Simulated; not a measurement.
# Dielectric response of MgSe (001) films, part 4 of 5

Wanted: ε of rocksalt MgSe (001) by finite fields on slabs, and the band edges against the vacuum where run.

Plane-wave DFT, PBE, built-in PAW (the session's first sound run).

So far, gap on the k-mesh (eV): step 2 (relaxation, 6 atoms, units 3) 1.87; step 16 (relaxing the slab, 16 atoms, units 8) 1.84; step 17 (single point, 16 atoms, units 8, field 0.1 V/Å) 1.71; step 18 (single point, 16 atoms, units 8, field -0.1 V/Å) 1.71; step 20 (field on, atoms free, 16 atoms, units 8, field 0.05 V/Å) 1.83.

### 21. Field on, atoms free, 16 atoms, units 8, field -0.05 V/Å

The opposite sign, again from the field-free geometry; the difference of the two cancels what relaxes without a field.

Input file input.yaml:

```yaml
crystal:
  lattice:
    - [3.86080303, 0.0, 0.0]
    - [0.0, 3.86080303, 0.0]
    - [0.0, 0.0, 37.11]
  atoms:
    - { symbol: Mg, position: [0.5, 0.5, 0.2434836532] }
    - { symbol: Se, position: [0.0, 0.0, 0.2360227429] }
    - { symbol: Mg, position: [0.0, 0.0, 0.3107377304] }
    - { symbol: Se, position: [0.5, 0.5, 0.3145662343] }
    - { symbol: Mg, position: [0.5, 0.5, 0.3891918608] }
    - { symbol: Se, position: [0.0, 0.0, 0.3875678988] }
    - { symbol: Mg, position: [0.0, 0.0, 0.462075009] }
    - { symbol: Se, position: [0.5, 0.5, 0.4630216966] }
    - { symbol: Mg, position: [0.5, 0.5, 0.5379249879] }
    - { symbol: Se, position: [0.0, 0.0, 0.536978309] }
    - { symbol: Mg, position: [0.0, 0.0, 0.610808137] }
    - { symbol: Se, position: [0.5, 0.5, 0.6124321043] }
    - { symbol: Mg, position: [0.5, 0.5, 0.689262266] }
    - { symbol: Se, position: [0.0, 0.0, 0.6854337669] }
    - { symbol: Mg, position: [0.0, 0.0, 0.7565163457] }
    - { symbol: Se, position: [0.5, 0.5, 0.7639772573] }
kpoints:
  mp_grid: { grid: [8, 8, 1] }
hamiltonian:
  xc: pbe
scf:
  occupations: { method: fixed }
  convergence: { dr2_threshold: 1.0e-10 }
efield:
  axis: 3
  dipole_correction: true
  ramp_position: 0.97
  ramp_width: 0.06
  amplitude: -0.05
relax:
  f_tol: 0.0006
  max_steps: 70
output:
  write_potential: true
  write_density: true
  volumetric_format: npy
```

Run with:

```bash
dft run input.yaml --threads 4 --pin off --max-ram 8192MiB --backend cpu --events-out ev --progress --plain --runs-dir out
```

Numbers of over 12 decimals in the logs are rounded to 6 here.

Log:

```text
[...]
Crystal: 16 atoms, lattice volume = 553.154 Å³
Basis set: ecut = 420 eV, 10901 PW (Γ), exchange–correlation on 54×54×500 points (8 copies of the dense FFT grid, shifted against one another)
Bands: 125, of which v1, the nominal top of the filled ones, is band 104 counted from 1 (103 counted from 0)
Symmetry: 8 space group operations
k-points: 15 of 64
[...]
- { symbol: Mg, position: [0.500000, 0.500000, 0.537896] }
    - { symbol: Se, position: [0, 0.0, 0.537032] }
    - { symbol: Mg, position: [0, 0.0, 0.610801] }
    - { symbol: Se, position: [0.500000, 0.500000, 0.612521] }
    - { symbol: Mg, position: [0.500000, 0.500000, 0.689276] }
    - { symbol: Se, position: [0, 0.0, 0.685518] }
    - { symbol: Mg, position: [0, 0.0, 0.756543] }
    - { symbol: Se, position: [0.500000, 0.500000, 0.764113] }
[key lines of the parts left out:]
SCF converged after 6 iterations
Free energy (F): -59162.342430 eV
Fermi energy:    2.333291 eV
Dipole field:    D = -0.029168 V/Å  (p = -0.089164 e·Å, saw-weighted, corrected)
```

It took 2.3 min on 4 threads of Arm Neoverse V1, shared host; peak memory 1.8 GiB.

The relaxation took 4 steps and lowered the energy by 2.4e-4 eV; the largest force on the free atoms ends at 2.1e-4 eV/Å.

The dipole is -0.0892 e·Å, and the gap on the mesh 1.827 eV.

### 22. Response with the atoms relaxed, 16 atoms, units 8

This step: plane-wave DFT, PBE, built-in PAW; response to a field along the normal, atoms relaxed.

Local field over the applied field, running mean. From the potentials at -0.05 and 0.05 V/Å; running mean over 2.73 Å, taken twice. Table of local field over applied field by z:

| z (Å) | local field over applied field |
| --- | --- |
| 4 | 0.994 |
| 5 | 0.957 |
| 6 | 0.835 |
| 7 | 0.606 |
| 8 | 0.350 |
| 9 | 0.132 |
| 10 | 0.0284 |
| 11 | -0.0103 |
| 12 | 0.0358 |
| 13 | 0.0584 |
| 14 | 0.0770 |
| 15 | 0.0460 |
| 16 | 0.0374 |
| 17 | 0.0365 |
| 18 | 0.0515 |
| 19 | 0.0516 |
| 20 | 0.0390 |
| 21 | 0.0367 |
| 22 | 0.0440 |
| 23 | 0.0757 |
| 24 | 0.0590 |
| 25 | 0.0414 |
| 26 | -0.0146 |
| 27 | 0.0255 |
| 28 | 0.112 |
| 29 | 0.329 |
| 30 | 0.575 |
| 31 | 0.818 |
| 32 | 0.946 |

The induced dipole is that of a conductor 21.65 Å thick.

### 23. Electronic ε from the series

This step: plane-wave DFT, PBE, built-in PAW; permittivity from the thickness series, atoms held.

Each added layer adds t(1 − 1/ε) to the dipole term, so the slope against thickness gives ε without a choice of where the film ends.

This step gave:

```yaml
slope: 0.8450
intercept_of_the_fit: 2.801 Å
eps_of_the_interior: 6.452
```

Equivalent conductor thickness against distance between the outer atoms:

| distance between the outer atoms (Å) | equivalent conductor thickness (Å) |
| --- | --- |
| 5.69 | 7.62 |
| 11.28 | 12.3 |
| 19.59 | 19.4 |

By hand, from the thinnest and the thickest film: slope = (19.364 − 7.623) / (19.592 − 5.694) = 0.845, so ε = 1/(1 − 0.845) = 6.44.

### 24. Static ε from the series

This step: plane-wave DFT, PBE, built-in PAW; permittivity from the thickness series, atoms relaxed.

The same fit for the relaxed films. The nearer its slope lies to 1, the more ε hangs on small errors.

Numbers from this step:

```
slope                : 0.9405
intercept of the fit : 3.200 Å
ε of the interior    : 16.80
```

Equivalent conductor thickness against distance between the outer atoms:

| distance between the outer atoms (Å) | equivalent conductor thickness (Å) |
| --- | --- |
| 5.70 | 8.58 |
| 11.28 | 13.8 |
| 19.60 | 21.6 |

By hand, from the thinnest and the thickest film: slope = (21.649 − 8.582) / (19.598 − 5.695) = 0.940, so ε = 1/(1 − 0.940) = 16.6. One nm of such a film has the capacitance of 3.9/16.6 = 0.23 nm of SiO₂ (its equivalent oxide thickness).

### 25. The bulk crystal

This step: plane-wave DFT, PBE, built-in PAW.

System of this step: rocksalt MgSe. It takes space group Fm-3m (No. 225, cubic). Conventional cell: a = 5.460 Å, b = 5.460 Å, c = 5.460 Å, α = 90.00°, β = 90.00°, γ = 90.00°. Nearest to Mg lie 6 Se at 2.73 Å. Nearest to Se lie 6 Mg at 2.73 Å. Farther neighbours and most contacts between anions are not listed.

Band edges are better read in the bulk than in a thin slab, where confinement and surface states shift them. The bulk run gives them against its mean potential.

Input file input.yaml:

```yaml
crystal:
  lattice:
    - [0.0, 2.73, 2.73]
    - [2.73, 0.0, 2.73]
    - [2.73, 2.73, 0.0]
  atoms:
    - { symbol: Mg, position: [0.0, 0.0, 0.0] }
    - { symbol: Se, position: [0.5, 0.5, 0.5] }
kpoints:
  mp_grid: { grid: [10, 10, 10] }
  band_path: { path: [VBM, CBM], npoints: 1 }
hamiltonian:
  xc: pbe
scf:
  occupations: { method: fixed }
  convergence: { dr2_threshold: 1.0e-09 }
output:
  eigenvalues: true
checkpoint:
  write: bulk.run
  compress: false
  write_wavefunctions: false
```

Log:

```text
[...]
Crystal: 2 atoms, lattice volume = 40.693 Å³
Basis set: ecut = 420 eV, 821 PW (Γ)
Bands: 17, of which v1, the nominal top of the filled ones, is band 13 counted from 1 (12 counted from 0)
Symmetry: 48 space group operations
[...]
k-points: 47 of 1000
[...]
SCF iter   1: F=—  HF=-7395.358866 eV  |F-HF|=—  |Δ(HF+E_count)|=         —  Δρ=7.96e-4  dr2=3.26e-4  ethr=1.77e-3  ⟨swp⟩=4.8  Hψ=3399  notcnv=0  defer=70
[...]
SCF iter   7: F=-7395.358186 eV  HF=-7395.358186 eV  |F-HF|=1.78e-10  |Δ(HF+E_count)|=  1.62e-10  Δρ=5.44e-7  dr2=1.82e-10  ethr=3.85e-12  ⟨swp⟩=3.9  Hψ=2322  notcnv=0
SCF 1 converged in 7 iterations: F = -7395.358186 eV  dr2 = 1.82e-10
[...]
SCF converged after 7 iterations
Free energy (F): -7395.358186 eV
[...]
Internal energy: -7395.358186 eV  (E = F + TS)
E sigma→0 (E₀):  -7395.358186 eV
Fermi energy:    7.700922 eV
[...]
--- Band table (eV; the first three rows and the last of 47) ---
  k-point 0: bands = [... 9 lower, -5.2175, 7.7009, 7.7009, 7.7009, 10.2753, 15.1273, 15.1273, 15.1273]
  k-point 1: bands = [... 9 lower, -5.1321, 6.8391, 7.6350, 7.6350, 10.9930, 14.8630, 15.3024, 15.3024]
  k-point 2: bands = [... 9 lower, -4.8928, 5.3985, 7.4753, 7.4753, 11.7411, 15.0015, 15.1297, 15.1297]
  k-point 46: bands = [... 9 lower, -3.7599, 4.0870, 4.7847, 5.2271, 11.8093, 14.1795, 15.2074, 16.4192]
```

Wall time 1.9 s (4 threads); peak memory 0.3 GiB; 5.2 s of CPU time.

This step gave:

- gap on the k-mesh: 1.817 eV
- gap along the path: 1.817 eV
- smallest direct gap along the path: 2.574 eV
- gap, the smaller of path and mesh: 1.817 eV

The gap is 1.82 eV.

### 26. Band edges against the vacuum, levels PBE

This step: plane-wave DFT, PBE, built-in PAW; band edges against the vacuum, bulk levels by PBE.

System of this step: MgSe (001), 8 units. The cell holds 16 atoms: 8 Mg and 8 Se. Its edges and angles: a = 3.861 Å, b = 3.861 Å, c = 37.110 Å, α = 90.0°, β = 90.0°, γ = 90.0°. It derives from MgSe (rocksalt MgSe). Vacuum lies along c.

The averaged potential in the middle of the thickest slab ties the bulk's levels to the vacuum level.

Input file align.yaml:

```yaml
surface:
  bulk: { run: bulk.run }
  slab: { run: rel8.run, axis: 3 }
  face: plus
  period: 2.73
```

Run with:

```bash
dft align-bands align.yaml -- --threads 4 --pin off
```

Log:

```text
plus face
ionisation energy 5.038 eV
electron affinity 3.222 eV
  bulk: levels by pbe on the potential of pbe; from 17.19 to 19.92 Å its average varies by 0.2903 eV and climbs by +0.0000; the bulk's density to 1.82 % (its layers are strained against the bulk's: take a thicker slab or side, or run the bulk at their strain); the bulk's run parts from the cell's at basis.xc_grid
  vacuum: slopes by 0.0000 eV/Å; line-up 7.8476 eV
  the slab's own level stands -0.244 eV from the bulk's
  of the slab's run: its band edges are its mesh's, and a band can turn off it. A run with kpoints.band_path: { path: [VBM, CBM], npoints: 1 } finds the zone's; the potential's macroscopic average varies by 0.2903 eV from 17.190 to 19.920 Å, more than 0.03 eV: the crystal is too thin there to have an interior, or the window reaches out of it, or the period is not the layers'
```

Elapsed: 0.07 s, on 4 threads.

This step gave:

* ionisation energy: 5.038 eV
* electron affinity: 3.222 eV
* slab level shift: -0.2439 eV

Check by hand: ionisation energy less affinity, 5.04 − (3.22) = 1.82 eV, is the bulk gap at this level.

The program warns that the averaged potential varies by 0.29 eV in the slab's middle, which these edges carry as an error.

### 27. The bulk with HSE06

This step: plane-wave DFT, HSE06, built-in PAW.

System of this step: rocksalt MgSe. Symmetry: Fm-3m, No. 225, cubic system. The conventional cell has a = 5.460 Å, b = 5.460 Å, c = 5.460 Å, α = 90.00°, β = 90.00°, γ = 90.00°. Mg has 6 Se at 2.73 Å nearest. Nearest to Se lie 6 Mg at 2.73 Å. Farther neighbours and most contacts between anions are not listed.

A hybrid functional removes part of the gap error, and is affordable in the small bulk cell.

input.yaml, the sections that differ from step 25:

```yaml
kpoints:
  mp_grid: { grid: [6, 6, 6] }
hamiltonian:
  xc: hse06
scf:
  occupations: { method: fixed }
  convergence: { dr2_threshold: 1.0e-08 }
checkpoint:
  write: bulk-hse.run
  compress: false
  write_wavefunctions: false
# crystal, output: as in step 25
```

Run with:

```bash
dft run input.yaml --threads 4 --pin off --max-ram 8192MiB --backend cpu --events-out ev --progress --plain --runs-dir out
```

Log:

```text
[...]
davidson cushion auto → on  (no smearing: the cushion is to keep the highest requested band from converging to the state above it; pin scf.eigensolver.cushion to override)
Crystal: 2 atoms, lattice volume = 40.693 Å³
Basis set: ecut = 420 eV, 821 PW (Γ)
Bands: 17, of which v1, the nominal top of the filled ones, is band 13 counted from 1 (12 counted from 0)
Symmetry: 48 space group operations
[...]
k-points: 16 of 216
[...]
SCF iter   1: F=—  HF=-7395.352148 eV  |F-HF|=—  |Δ(HF+E_count)|=         —  Δρ=9.52e-4  dr2=6.50e-4  ethr=1.77e-3  ⟨swp⟩=8.6  Hψ=1224  notcnv=0
[...]
SCF iter   2: F=-7395.352073 eV  HF=-7395.352064 eV  |F-HF|=8.96e-6  |Δ(HF+E_count)|=   8.43e-5  Δρ=3.09e-4  dr2=2.14e-5  ethr=8.24e-8  ⟨swp⟩=2.1  Hψ=1588  notcnv=0
SCF 1 stopped early in 2 iterations: F = -7395.352073 eV  dr2 = 2.14e-5
[...]
Exchange kernel: α = 0.2500, screened, ω = 0.2079 Å⁻¹, Wigner–Seitz truncation, v(0) = 1046.4395 eV·Å³, q-mesh 6×6×6, nearest image of the exchange supercell L = 23.16 Å, pair-density grid 15×15×15, without the augmentation charges, whose exchange is taken in its separable form by FFT convolution over the k-point mesh (sized by the pseudopotential files, 24×24×24 at the most), smooth part of the exact exchange by density-matrix convolution
Frozen-core exchange: fock
SCF iter   1: F=—  HF=-7397.367231 eV  |F-HF|=—  |Δ(HF+E_count)|=         —  Δρ=3.84e-3  dr2=3.88e-3  ethr=8.23e-7  ⟨swp⟩=6.4  Hψ=1250  notcnv=0
[...]
SCF iter   5: F=-7397.364518 eV  HF=-7397.364518 eV  |F-HF|=2.56e-8  |Δ(HF+E_count)|=   2.21e-5  Δρ=5.59e-5  dr2=3.77e-6  ethr=1.67e-7  ⟨swp⟩=3.0  Hψ=829  notcnv=0
SCF 2 stopped early in 5 iterations: F = -7397.364518 eV  dr2 = 3.77e-6
hybrid outer 1: dexx = +4.052e-3 eV, tail = 6.08e-5 eV
[...]
Frozen-core exchange: fock
SCF iter   1: F=—  HF=-7397.364618 eV  |F-HF|=—  |Δ(HF+E_count)|=         —  Δρ=4.56e-5  dr2=6.87e-7  ethr=1.17e-6  ⟨swp⟩=2.4  Hψ=615  notcnv=0
[...]
SCF iter   4: F=-7397.364619 eV  HF=-7397.364619 eV  |F-HF|=1.78e-10  |Δ(HF+E_count)|=   1.83e-9  Δρ=1.42e-6  dr2=3.10e-9  ethr=1.00e-12  ⟨swp⟩=3.1  Hψ=1319  notcnv=0
SCF 3 converged in 4 iterations: F = -7397.364619 eV  dr2 = 3.10e-9
hybrid outer 2: dexx = +6.652e-7 eV, tail = 2.42e-8 eV, Δε = 4.01e-3 eV (about 1.57e-4 eV left of the loop's levels)
hybrid SCF converged: 2 outer / 9 inner (+2 warm-up), last move |dexx| = 6.65e-7 eV, tail = 2.42e-8 eV
[...]
Free energy (F): -7397.364619 eV
Frozen-core exchange: fock
[...]
Internal energy: -7397.364619 eV  (E = F + TS)
E sigma→0 (E₀):  -7397.364619 eV
Fermi energy:    7.125291 eV
[...]
--- Band table (eV; the first three rows and the last of 16) ---
  k-point 0: bands = [... 9 lower, -7.0055, 7.1253, 7.1253, 7.1253, 10.7012, 15.5521, 15.5521, 15.5521]
  k-point 1: bands = [... 9 lower, -6.7476, 5.2209, 6.9439, 6.9439, 11.9974, 15.2873, 15.7721, 15.7721]
  k-point 2: bands = [... 9 lower, -6.1341, 2.8012, 6.6299, 6.6299, 12.0660, 14.7159, 14.7159, 17.0038]
  k-point 15: bands = [... 9 lower, -5.3641, 2.9687, 4.2331, 4.5921, 11.6363, 13.8572, 16.5130, 17.7777]
```

Elapsed: 6.1 s, on 4 threads; peak memory 1.3 GiB; 20 s of CPU time.

This step gave:

```yaml
gap_on_the_k_mesh: 2.669 eV
```

The gap is 2.67 eV.

### 28. Band edges against the vacuum, levels HSE06

This step: plane-wave DFT, PBE, built-in PAW; band edges against the vacuum, bulk levels by HSE06.

System of this step: MgSe (001), 8 units. The cell holds 16 atoms: 8 Mg and 8 Se. Its edges and angles: a = 3.861 Å, b = 3.861 Å, c = 37.110 Å, α = 90.0°, β = 90.0°, γ = 90.0°. It derives from MgSe (rocksalt MgSe). Vacuum lies along c.

The same line-up with the hybrid's levels.

Input file align.yaml:

```yaml
surface:
  bulk: { run: bulk.run, levels_from: { run: bulk-hse.run } }
  slab: { run: rel8.run, axis: 3 }
  face: plus
  period: 2.73
```

Run with:

```bash
dft align-bands align.yaml -- --threads 4 --pin off
```

Log:

```text
plus face
ionisation energy 5.614 eV
electron affinity 2.945 eV
  bulk: levels by hse06 on the potential of pbe; from 17.19 to 19.92 Å its average varies by 0.2903 eV and climbs by +0.0000; the bulk's density to 1.82 % (its layers are strained against the bulk's: take a thicker slab or side, or run the bulk at their strain); the bulk's run parts from the cell's at basis.xc_grid, basis.xc_grid of the levels' run
  vacuum: slopes by 0.0000 eV/Å; line-up 7.8476 eV
  of the bulk's run: of the levels' run: its band edges are its mesh's, and a band can turn off it. A run with kpoints.band_path: { path: [VBM, CBM], npoints: 1 } finds the zone's; its band edges are of a coarser mesh than the slab's or the interface's, whose density can shift them: a run under levels_from is taken as it is
[...]
```

Elapsed: 0.09 s, on 4 threads.

This step gave:

```yaml
ionisation_energy: 5.614 eV
electron_affinity: 2.945 eV
```

Check by hand: ionisation energy less affinity, 5.61 − (2.94) = 2.67 eV, is the bulk gap at this level.

The program warns that the averaged potential varies by 0.29 eV in the slab's middle, which these edges carry as an error.

(Part 4 of 5 ends here.)

[Logs are printed without paths, hosts, clocks, repeated set-up lines and the standing remarks that a program may print on its own settings, such as how far it seeks lower states.]

[Hosts, paths, dates, database ids (printed as entryN), source tags and the programs' standing remarks are cut or masked in the printed files.]

[Maps of the electrostatic potential energy from the program leave out the sawtooth potential of an applied field or a dipole correction, so their vacuum need not be flat; planar profiles and work functions include it.]
